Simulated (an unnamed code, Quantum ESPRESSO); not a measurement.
# Na(110), 5 layers, one monolayer of Ag on hollow sites: vacuum level and surface dipole, part 2 of 6

How much energy does it take to lift an electron out of Na(110), 5 layers, one monolayer of Ag on hollow sites, and how far do the settings matter?

Quantum ESPRESSO 7.5; plane-wave DFT, PBE, GBRV ultrasoft pseudopotentials; geometry and cross-check by the unnamed code with PAW datasets.

So far. Step 2 (Relaxation with the unnamed code): The relaxation lowers the energy by 14 meV an atom. Held were the atoms numbered 1, 2 and 3; the forces quoted are those on the free ones.

### 3. Self-consistent run

The two faces differ, so the slab has a dipole. tefield with eamp = 0 and dipfield cancel the false field of the periodic images; the ramp (emaxpos, eopreg) must lie in the vacuum. pw.x drops all symmetry for this, which costs k-points.

Level of this step: plane-wave DFT, PBE, GBRV ultrasoft pseudopotentials (Quantum ESPRESSO 7.5).

Contents of scf.in:

```
&control
  prefix = 'scf'
  outdir = './out'
  pseudo_dir = './pseudo'
  calculation = 'scf'
  tprnfor = .true.
  tefield = .true.
  dipfield = .true.
/
&system
  ibrav = 0
  nat = 6
  ntyp = 2
  ecutwfc = 40
  ecutrho = 200
  occupations = 'smearing'
  smearing = 'mv'
  degauss = 0.02
  edir = 3
  emaxpos = 0.97
  eopreg = 0.04
  eamp = 0.0
/
&electrons
  conv_thr = 1e-07
  mixing_beta = 0.4
  electron_maxstep = 120
  mixing_mode = 'local-TF'
/
ATOMIC_SPECIES
  Na  22.9898  na_pbe_v1.5.uspp.F.UPF
  Ag  107.8682  ag_pbe_v1.4.uspp.F.UPF
CELL_PARAMETERS angstrom
  2.99106168440000 -2.11500000000000 0.00000000000000
  2.99106168440000 2.11500000000000 0.00000000000000
  0.00000000000000 0.00000000000000 30.96424673770000
ATOMIC_POSITIONS crystal
  Na  0.000000000000 0.000000000000 0.268051087100
  Na  0.500000000000 0.500000000000 0.364648356500
  Na  0.000000000000 0.000000000000 0.461245626000
  Na  0.487289724652 0.487289724652 0.556757632164
  Na  -0.010789283974 -0.010789283974 0.654352294858
  Ag  0.407014731796 0.407014731796 0.717425688087
K_POINTS automatic
  8 8 1 0 0 0
```

Run with:

```sh
$ OMP_NUM_THREADS=1 mpirun -n 4 pw.x -nk 4 -in scf.in > scf.out
```

Log:

```text
Program PWSCF v.7.5 starts
[citation notice left out]

     Parallel version (MPI & OpenMP), running on       4 processor cores
     Number of MPI processes:                 4
     Threads/MPI process:                     1

     MPI processes distributed on     1 nodes
[...]
Current dimensions of program PWSCF are:
     Max number of different atomic species (ntypx) = 10
     Max number of k-points (npk) =  40000
     Max angular momentum in pseudopotentials (lmaxx) =  4
     Presently no symmetry can be used with electric field

     K-points division:     npool     =       4
     Subspace diagonalization in iterative solution of the eigenvalue problem:
     a serial algorithm will be used

     G-vector sticks info
     --------------------
     sticks:   dense  smooth     PW     G-vecs:    dense   smooth      PW
     Sum         713     571    173               126247    90165   15447

     Using Slab Decomposition

     bravais-lattice index     =            0
     lattice parameter (alat)  =       6.9226  a.u.
     unit-cell volume          =    2643.7651 (a.u.)^3
     number of atoms/cell      =            6
     number of atomic types    =            2
     number of electrons       =        64.00
     number of Kohn-Sham states=           38
     kinetic-energy cutoff     =      40.0000  Ry
     charge density cutoff     =     200.0000  Ry
     scf convergence threshold =      1.0E-07
     mixing beta               =       0.4000
     number of iterations used =            8  local-TF  mixing
     Exchange-correlation=  SLA  PW   PBX  PBC
                           (   1   4   3   4   0   0   0)

[...]
PseudoPot. # 1 for Na read from file:
     ./pseudo/na_pbe_v1.5.uspp.F.UPF
     Pseudo is Ultrasoft, Zval =  9.0
     Generated by new atomic code, or converted to UPF format
     Using radial grid of  819 points,  5 beta functions with:
                l(1) =   0
                l(2) =   0
                l(3) =   1
                l(4) =   1
                l(5) =   2
     Q(r) pseudized with  8 coefficients,  rinner =    1.250   1.250   1.250
                                                       1.250   1.250

     PseudoPot. # 2 for Ag read from file:
     ./pseudo/ag_pbe_v1.4.uspp.F.UPF
     Pseudo is Ultrasoft + core correction, Zval = 19.0
     Generated by new atomic code, or converted to UPF format
     Using radial grid of  887 points,  6 beta functions with:
                l(1) =   0
                l(2) =   0
                l(3) =   1
                l(4) =   1
                l(5) =   2
                l(6) =   2
     Q(r) pseudized with  6 coefficients,  rinner =    1.300   1.300   1.300
                                                       1.300   1.300

     atomic species   valence    mass     pseudopotential
[...]
k(   34) = (  -0.6123724   0.0000000   0.0000000), wk =   0.0312500

     Dense  grid:   126247 G-vectors     FFT dimensions: (  32,  32, 270)

     Smooth grid:    90165 G-vectors     FFT dimensions: (  27,  27, 240)

     Initial potential from superposition of free atoms

     starting charge      63.4685, renormalised to      64.0000

     negative rho (up, down):  1.980E-03 0.000E+00

     Adding external electric field

     Computed dipole along edir(3) :
        Dipole                5.1782 Ry au,         13.1616 Debye
        Dipole field          0.0246 Ry au,

        Potential amp.       -2.7652 Ry
        Total length         56.1734 bohr

     Starting wfcs are   38 randomized atomic wfcs

     Self-consistent Calculation

     iteration #  1     ecut=    40.00 Ry     beta= 0.40
     Davidson diagonalization with overlap
     ethr =  1.00E-02,  avg # of iterations = 12.5

     negative rho (up, down):  4.026E-01 0.000E+00

     Adding external electric field

     Computed dipole along edir(3) :
        Dipole              -13.4978 Ry au,        -34.3080 Debye
        Dipole field         -0.0642 Ry au,

        Potential amp.        7.2079 Ry
        Total length         56.1734 bohr

     total energy              =    -682.73465476 Ry
     estimated scf accuracy    <    1578.91169343 Ry

     iteration #  2     ecut=    40.00 Ry     beta= 0.40
[...]
negative rho (up, down):  5.113E-01 0.000E+00

[...]
Dipole               10.3074 Ry au,         26.1987 Debye
[...]
total energy              =    -605.51309056 Ry
     estimated scf accuracy    <    5663.69164866 Ry

[...]
iteration #119     ecut=    40.00 Ry     beta= 0.40
[...]
negative rho (up, down):  2.572E-02 0.000E+00

[...]
Dipole                0.2604 Ry au,          0.6618 Debye
[...]
total energy              =    -772.21995041 Ry
     estimated scf accuracy    <       1.38613619 Ry

     iteration #120     ecut=    40.00 Ry     beta= 0.40
[...]
negative rho (up, down):  2.771E-02 0.000E+00

[...]
Dipole                0.1360 Ry au,          0.3458 Debye
[...]
total energy              =    -772.27975412 Ry
     estimated scf accuracy    <       0.16442745 Ry

     End of self-consistent calculation

     convergence NOT achieved after 120 iterations: stopping

[...]
=------------------------------------------------------------------------------=
   JOB DONE.
=------------------------------------------------------------------------------=
[key lines of the parts left out:]
Dipole field          0.0006 Ry au,
```

The run ended without convergence. The estimated SCF accuracy went from 1.58e+03 Ry in the first cycle kept to 0.164 Ry at best and 0.164 Ry in the last.

More iterations help only where the error still falls; otherwise the mixing, the start or the set-up has to change.

### 4. SCF with pw.x, with startingpot = atomic

A first try, with the settings that serve most slabs.

Contents of esm.try.in:

```
&control
  prefix = 'esm'
  outdir = './out'
  pseudo_dir = './pseudo'
  calculation = 'scf'
  tprnfor = .true.
/
&system
  ibrav = 0
  nat = 6
  ntyp = 2
  ecutwfc = 40
  ecutrho = 200
  occupations = 'smearing'
  smearing = 'mv'
  degauss = 0.02
  assume_isolated = 'esm'
  esm_bc = 'bc1'
/
&electrons
  conv_thr = 1e-07
  mixing_beta = 0.4
  electron_maxstep = 120
  mixing_mode = 'local-TF'
/
ATOMIC_SPECIES
  Na  22.9898  na_pbe_v1.5.uspp.F.UPF
  Ag  107.8682  ag_pbe_v1.4.uspp.F.UPF
CELL_PARAMETERS angstrom
  2.99106168440000 -2.11500000000000 0.00000000000000
  2.99106168440000 2.11500000000000 0.00000000000000
  0.00000000000000 0.00000000000000 30.96424673770000
ATOMIC_POSITIONS crystal
  Na  0.000000000000 0.000000000000 -0.224687300493
  Na  0.500000000000 0.500000000000 -0.128090031093
  Na  0.000000000000 0.000000000000 -0.031492761593
  Na  0.487289724652 0.487289724652 0.064019244571
  Na  -0.010789283974 -0.010789283974 0.161613907264
  Ag  0.407014731796 0.407014731796 0.224687300493
K_POINTS automatic
  8 8 1 0 0 0
```

Run with:

```sh
$ OMP_NUM_THREADS=1 mpirun -n 4 pw.x -nk 4 -in esm.try.in > esm.try.out
```

Log:

```text
[banner, memory and clock lines left out]
Program PWSCF v.7.5 starts

          URL

     Message from routine setup:
     using ibrav=0 with symmetry is DISCOURAGED, use correct ibrav instead

     G-vector sticks info

     bravais-lattice index     =            0
     lattice parameter (alat)  =       6.9226  a.u.
     unit-cell volume          =    2643.7651 (a.u.)^3
     number of atoms/cell      =            6
     number of atomic types    =            2
     number of electrons       =        64.00
     number of Kohn-Sham states=           38
     kinetic-energy cutoff     =      40.0000  Ry
     charge density cutoff     =     200.0000  Ry
     scf convergence threshold =      1.0E-07
     mixing beta               =       0.4000
     number of iterations used =            8  local-TF  mixing
     Exchange-correlation=  SLA  PW   PBX  PBC
                           (   1   4   3   4   0   0   0)

     Effective Screening Medium Method
     Boundary Conditions: Vacuum-Slab-Vacuum
     total charge in unit cell        =   0.0000
     grid points for fit at edges     =        4

     celldm(1)=   6.922610  celldm(2)=   0.000000  celldm(3)=   0.000000
     celldm(4)=   0.000000  celldm(5)=   0.000000  celldm(6)=   0.000000

     crystal axes: (cart. coord. in units of alat)
               a(1) = (   0.816497  -0.577350   0.000000 )
               a(2) = (   0.816497   0.577350   0.000000 )
               a(3) = (   0.000000   0.000000   8.452584 )

     reciprocal axes: (cart. coord. in units 2 pi/alat)
               b(1) = (  0.612372 -0.866025  0.000000 )
               b(2) = (  0.612372  0.866025 -0.000000 )
               b(3) = ( -0.000000  0.000000  0.118307 )

     PseudoPot. # 1 for Na read from file:
     ./pseudo/na_pbe_v1.5.uspp.F.UPF
     Pseudo is Ultrasoft, Zval =  9.0
     Generated by new atomic code, or converted to UPF format
     Using radial grid of  819 points,  5 beta functions with:
                l(1) =   0
                l(2) =   0
                l(3) =   1
                l(4) =   1
                l(5) =   2
     Q(r) pseudized with  8 coefficients,  rinner =    1.250   1.250   1.250
                                                       1.250   1.250

     PseudoPot. # 2 for Ag read from file:
     ./pseudo/ag_pbe_v1.4.uspp.F.UPF
     Pseudo is Ultrasoft + core correction, Zval = 19.0
     Generated by new atomic code, or converted to UPF format
     Using radial grid of  887 points,  6 beta functions with:
                l(1) =   0
                l(2) =   0
                l(3) =   1
                l(4) =   1
                l(5) =   2
                l(6) =   2
     Q(r) pseudized with  6 coefficients,  rinner =    1.300   1.300   1.300
                                                       1.300   1.300

     atomic species   valence    mass     pseudopotential
[...]
total energy              =    -772.43266587 Ry
     estimated scf accuracy    <       0.61182854 Ry

     iteration #113     ecut=    40.00 Ry     beta= 0.40
     Davidson diagonalization with overlap
     c_bands:  1 eigenvalues not converged
     ethr =  6.63E-05,  avg # of iterations = 12.0

     negative rho (up, down):  1.368E-01 0.000E+00

     total energy              =    -772.55045600 Ry
     estimated scf accuracy    <       4.66462663 Ry

     iteration #114     ecut=    40.00 Ry     beta= 0.40
     Davidson diagonalization with overlap
     ethr =  6.63E-05,  avg # of iterations =  6.0

     negative rho (up, down):  1.026E-01 0.000E+00

     total energy              =    -772.29082714 Ry
     estimated scf accuracy    <       6.20463988 Ry

     iteration #115     ecut=    40.00 Ry     beta= 0.40
     Davidson diagonalization with overlap
     c_bands:  1 eigenvalues not converged
     ethr =  6.63E-05,  avg # of iterations =  6.7

     negative rho (up, down):  1.107E-01 0.000E+00

     total energy              =    -772.37597649 Ry
     estimated scf accuracy    <       1.48765038 Ry

     iteration #116     ecut=    40.00 Ry     beta= 0.40
     Davidson diagonalization with overlap
     ethr =  6.63E-05,  avg # of iterations =  1.6

     negative rho (up, down):  1.013E-01 0.000E+00

     total energy              =    -772.39439543 Ry
     estimated scf accuracy    <       2.22172886 Ry

     iteration #117     ecut=    40.00 Ry     beta= 0.40
     Davidson diagonalization with overlap
     ethr =  6.63E-05,  avg # of iterations =  2.8

     negative rho (up, down):  6.519E-02 0.000E+00

     total energy              =    -772.23128239 Ry
     estimated scf accuracy    <       2.47862066 Ry

     iteration #118     ecut=    40.00 Ry     beta= 0.40
     Davidson diagonalization with overlap
     c_bands:  1 eigenvalues not converged
     c_bands:  1 eigenvalues not converged
     c_bands:  1 eigenvalues not converged
     c_bands:  1 eigenvalues not converged
     ethr =  6.63E-05,  avg # of iterations = 11.9

     negative rho (up, down):  5.051E-02 0.000E+00

     total energy              =    -772.28714445 Ry
     estimated scf accuracy    <       0.28227959 Ry

     iteration #119     ecut=    40.00 Ry     beta= 0.40
     Davidson diagonalization with overlap
     ethr =  6.63E-05,  avg # of iterations =  1.2

     negative rho (up, down):  3.499E-02 0.000E+00

     total energy              =    -772.27913488 Ry
     estimated scf accuracy    <       0.09990808 Ry

     iteration #120     ecut=    40.00 Ry     beta= 0.40
     Davidson diagonalization with overlap
     ethr =  6.63E-05,  avg # of iterations =  1.1

     negative rho (up, down):  2.383E-02 0.000E+00

     total energy              =    -772.27430962 Ry
     estimated scf accuracy    <       0.00891805 Ry

     End of self-consistent calculation

     convergence NOT achieved after 120 iterations: stopping

     XML data file, charge density

Note: The following floating-point exceptions are signalling: IEEE_DIVIDE_BY_ZERO IEEE_UNDERFLOW_FLAG IEEE_DENORMAL
Note: The following floating-point exceptions are signalling: IEEE_DIVIDE_BY_ZERO IEEE_UNDERFLOW_FLAG IEEE_DENORMAL
Note: The following floating-point exceptions are signalling: IEEE_DIVIDE_BY_ZERO IEEE_UNDERFLOW_FLAG IEEE_DENORMAL
Note: The following floating-point exceptions are signalling: IEEE_DIVIDE_BY_ZERO IEEE_UNDERFLOW_FLAG IEEE_DENORMAL
```

The run ended without convergence. The estimated SCF accuracy went from 388 Ry in the first cycle kept to 0.00892 Ry at best and 0.00892 Ry in the last.

From atomic densities this run did not converge under open boundaries; a start from the density of a periodic run is one way round.

[end of part 2 of 6]

[Logs are printed without paths, hosts, clocks, repeated set-up lines and the standing remarks that a program may print on its own settings, such as how far it seeks lower states.]

[Hosts, paths, dates, database ids (printed as entryN), source tags and the programs' standing remarks are cut or masked in the printed files.]

[Maps of the electrostatic potential energy from the unnamed code leave out the sawtooth potential of an applied field or a dipole correction, so their vacuum need not be flat; planar profiles and work functions include it.]
